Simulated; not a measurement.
# HfSeS monolayer, Janus under biaxial strain in the plane of the sheet, part 3 of 3

Wanted: the shifts of the zone-centre modes of HfSeS monolayer, Janus with strain.

DFT LDA, scalar-relativistic, plane waves, PAW; PAW set soft_1.

So far, highest optical mode at the zone centre (no LO-TO term) (cm⁻¹): step 5 (modes at rest) 312; step 7 (strain 5 %) 280.

### 8. Relaxation of a member: biaxial strain of -3 % in the plane of the sheet

The cell takes a biaxial strain of -3 % in the plane of the sheet. The cell is held, and the atoms relax in it.

The input, input.yaml:

```yaml
crystal:
  lattice:
    - [3.5105013895, 0.0, 0.0]
    - [-1.7552506947, 3.0401833833, 0.0]
    - [0.0, 0.0, 30.0]
  atoms:
    - { symbol: Hf, position: [0.0, 0.0, 0.3347233286] }
    - { symbol: S, position: [0.3333333333, 0.6666666667, 0.3819666858] }
    - { symbol: Se, position: [0.6666666667, 0.3333333333, 0.2799766522] }
  periodic: [true, true, false]
kpoints:
  mp_grid: { grid: [12, 12, 1] }
hamiltonian:
  xc: lda
  pseudopotentials: { kind: paw, paw: { folder: soft_1 }, xc_functional: pbe }
scf:
  occupations: { method: gaussian, width: 0.02 }
output:
  forces: true
  stress: true
  eigenvalues: true
relax:
  adjacent_minimum: "off"
  f_tol: 0.001
  max_steps: 60
```

On the command line:

```console
$ dft run input.yaml --threads 8 --pin off --max-ram 16384MiB --backend cpu --events-out ev --progress --plain --runs-dir out
```

Numbers of over 12 decimals in the logs are rounded to 6 here.

Output:

```text
[...]
Crystal: 3 atoms, lattice volume = 320.177 Å³
Basis set: ecut = 420 eV, 6215 PW (Γ)
Bands: 29, of which v1, the nominal top of the filled ones, is band 24 counted from 1 (23 counted from 0)
Symmetry: 6 space group operations
[...]
k-points: 19 of 144 (time reversal used)
[...]
--- Relaxed structure (6 steps of the walk, 5 accepted, 0 SCFs on fresh bases) ---
  F+E_penalty+E_count = -21734.43906877 eV   max|allowed force component| = 7.580e-5 eV/Å
  cell:  # Å, volume = 320.1770 Å³
    - [3.510501, -2.8867563216318207e-11, 0.0]
    - [-1.755251, 3.040183, 0.0]
    - [0.0, 0.0, 30.0]
  atoms:
    - { symbol: Hf, position: [0, 0, 0.334702] }
    - { symbol: S, position: [0.333333, 0.666667, 0.382511] }
    - { symbol: Se, position: [0.666667, 0.333333, 0.279455] }
[key lines of the parts left out:]
SCF converged after 3 iterations
Free energy (F): -21734.439069 eV
Fermi energy:    -5.429946 eV
P = ½ c Tr σ = 3.2482 N/m
```

Wall time 17 s (8 threads of Arm Neoverse V1, shared host); peak memory 0.86 GiB.

Step by step:

```csv
step,energy less that of the first step (eV),largest force component (eV/Å)
1,0.0000,0.2194
2,0.0014,0.2861
3,-0.0034,0.0264
4,-0.0034,0.0067
5,-0.0034,0.0001
6,-0.0034,0.0001
```

Relaxation step 2 was tried and not accepted.

Forces are held to the 6 operations that the run works with; a distortion that breaks them can't arise in this run.

The atoms that moved most (Å):

```
atom     dx     dy      dz  length
  S2  0.000  0.000   0.016   0.016
 Se3  0.000  0.000  -0.016   0.016
```

Final coordinates:

```
Hf S Se
1.0
     3.51050    0.00000    0.00000
    -1.75525    3.04018    0.00000
     0.00000    0.00000   30.00000
Hf S Se
1 1 1
Direct
  0.00000 0.00000 0.33470
  0.33333 0.66667 0.38251
  0.66667 0.33333 0.27945
```

Numbers from this step:

- gap on the k-mesh: 0.06222 eV
- area per atom: 3.558 Å²

The largest force component left is 0.20 meV/Å.

### 9. Modes of this member: biaxial strain of -3 % in the plane of the sheet

The zone-centre modes follow for biaxial strain of -3 % in the plane of the sheet.

input.yaml, the sections that differ from step 8:

```yaml
crystal:
  lattice:
    - [3.5105013895, 0.0, 0.0]
    - [-1.7552506947, 3.0401833833, 0.0]
    - [0.0, 0.0, 30.0]
  atoms:
    - { symbol: Hf, position: [0.0, 0.0, 0.3347015016] }
    - { symbol: S, position: [0.3333333333, 0.6666666667, 0.3825105995] }
    - { symbol: Se, position: [0.6666666667, 0.3333333333, 0.2794545654] }
  periodic: [true, true, false]
output:
  eigenvalues: true
phonons:
  method: dfpt
# kpoints, hamiltonian, scf: as in step 8
# relax: removed
```

Output:

```text
[...]
Crystal: 3 atoms, lattice volume = 320.177 Å³
Basis set: ecut = 420 eV, 6215 PW (Γ), exchange–correlation on 48×48×432 points (8 copies of the dense FFT grid, shifted against one another)
Bands: 29, of which v1, the nominal top of the filled ones, is band 24 counted from 1 (23 counted from 0)
Symmetry: 6 space group operations
k-points: 43 of 144 (irreducible under 2 space group operations, time reversal used)
[...]
k-point 2: bands = [... 20 lower, -8.4226, -7.5083, -6.7754, -6.2355, -4.4297, -3.2131, -3.1816, -1.3440, ... 1 higher]
  k-point 42: bands = [... 20 lower, -8.9954, -8.5084, -8.3076, -7.5058, -3.6677, -3.2674, -1.6319, -0.9869, ... 1 higher]
[...]
ASR residual: 4.461e-5 → 0.000e0 eV/Å²; symmetrization residual: 2.761e-5 eV/Å²
  ASR residual per site (eV/Å²): 2.07e-5 2.41e-5 4.46e-5
  Γ frequencies (cm⁻¹): 0.00 0.00 0.00 103.13 103.13 230.64 231.90 231.90 331.47
[...]
[key lines of the parts left out:]
SCF converged after 13 iterations
Free energy (F): -21734.439017 eV
Fermi energy:    -5.429992 eV
```

Wall time 49 s (8 threads); peak memory 1.7 GiB.

This step gave:

| Property | Result |
| --- | --- |
| sum-rule residual before enforcement | 4.46e-5 eV/Å² |
| highest optical mode at the zone centre (no LO-TO term) | 331.5 cm⁻¹ |
| lowest optical zone-centre mode | 103.1 cm⁻¹ |

Without the LO-TO term. Patterns of degenerate modes are one choice out of their space. Modes at Γ, with each element's share of the kinetic energy:

```csv
mode,frequency (cm⁻¹),symmetry,Hf %,S %,Se %
1,0.0,acoustic,62,11,27
2,0.0,acoustic,62,11,27
3,0.0,acoustic,62,11,27
4,103.1,E,35,3,62
5,103.1,E,35,3,62
6,230.6,A1,23,4,73
7,231.9,E,3,86,11
8,231.9,E,3,86,11
9,331.5,A1,15,85,0
```

The lowest optical mode is real, 103 cm⁻¹, and the highest lies at 331.5 cm⁻¹.

### 10. All members side by side

The members are set side by side, also those not shown above.

Energies are extrapolated to zero smearing, and E0 is that at rest; the cell is clamped and the atoms are relaxed. State of the crystal along the series:

```csv
strain (%),E - E0 (meV/atom),gap on mesh (eV)
-3,21.63,0.06222
-2,9.407,0.2248
-1,2.299,0.3788
0,0,0.5244
1,2.206,0.662
2,8.624,0.792
3,18.97,0.9147
4,32.99,1.03
5,50.44,1.139
```

Optical modes are counted from below at rest and tracked from member to member by their patterns, and modes that stay within 0.3 cm⁻¹ of each other stand once; labels, where given, are those at rest; the cell is clamped and the atoms are relaxed. Optical modes along the series:

```csv
strain (%),optical mode 1 E (cm⁻¹),optical mode 2 A1 (cm⁻¹),optical mode 3 E (cm⁻¹),optical mode 4 A1 (cm⁻¹)
-3,103.1,230.6,231.9,331.5
-2,106.2,229.7,232.6,325.1
-1,108.2,226.3,231.8,318.7
0,109.1,222.7,230.7,312.2
1,109.2,218.9,229.4,305.8
2,108.6,215,227.8,299.3
3,107.4,211,226.1,292.9
4,105.6,206.9,224.1,286.5
5,103.3,202.7,222.1,280.1
```

Value and slope at zero strain of a cubic (a lower polynomial where under five rows exist) through the rows within 2 % of rest. Slopes at rest:

```
             mode  frequency (cm⁻¹)  shift per percent of strain (cm⁻¹)
 optical mode 1 E             109.1                                0.47
optical mode 2 A1             222.7                               -3.69
 optical mode 3 E             230.7                               -1.23
optical mode 4 A1             312.2                               -6.47
```

### 11. Results

| Property | Result |
| --- | --- |
| members | 9 |
| highest optical mode at the zone centre (no LO-TO term), at rest | 312.2 cm⁻¹ |
| optical mode 1 E, shift per percent | 0.47 cm⁻¹ |
| optical mode 2 A1, shift per percent | -3.69 cm⁻¹ |
| optical mode 3 E, shift per percent | -1.23 cm⁻¹ |
| optical mode 4 A1, shift per percent | -6.47 cm⁻¹ |

In words: Within 2 % of rest optical mode 1 E and optical mode 3 E bend away from a straight line, so a single slope holds only near rest. The fastest shift in the table of slopes is -6.5 cm⁻¹ for each percent (optical mode 4 A1). The gap on the mesh falls to 0.06 eV within the series. These are harmonic frequencies at zero temperature: anharmonic shifts, linewidths and thermal expansion are left out. Spin-orbit coupling is left out, which can matter for the heavy elements here. The starting cell was built on a prototype and not taken from a measurement. The PAW files were made for PBE; the program adapts parts of them to the functional of the run, but their partial waves stay those of PBE, an approximation that was not tested in this session. Only the zone centre was solved, so an instability at another wavevector cannot show here. In a sheet the LO-TO splitting vanishes at the zone centre, so no such term is missing here.

[Logs are printed without paths, hosts, clocks, repeated set-up lines and the standing remarks that a program may print on its own settings, such as how far it seeks lower states.]

[Hosts, paths, dates, database ids (printed as entryN), source tags and the programs' standing remarks are cut or masked in the printed files.]
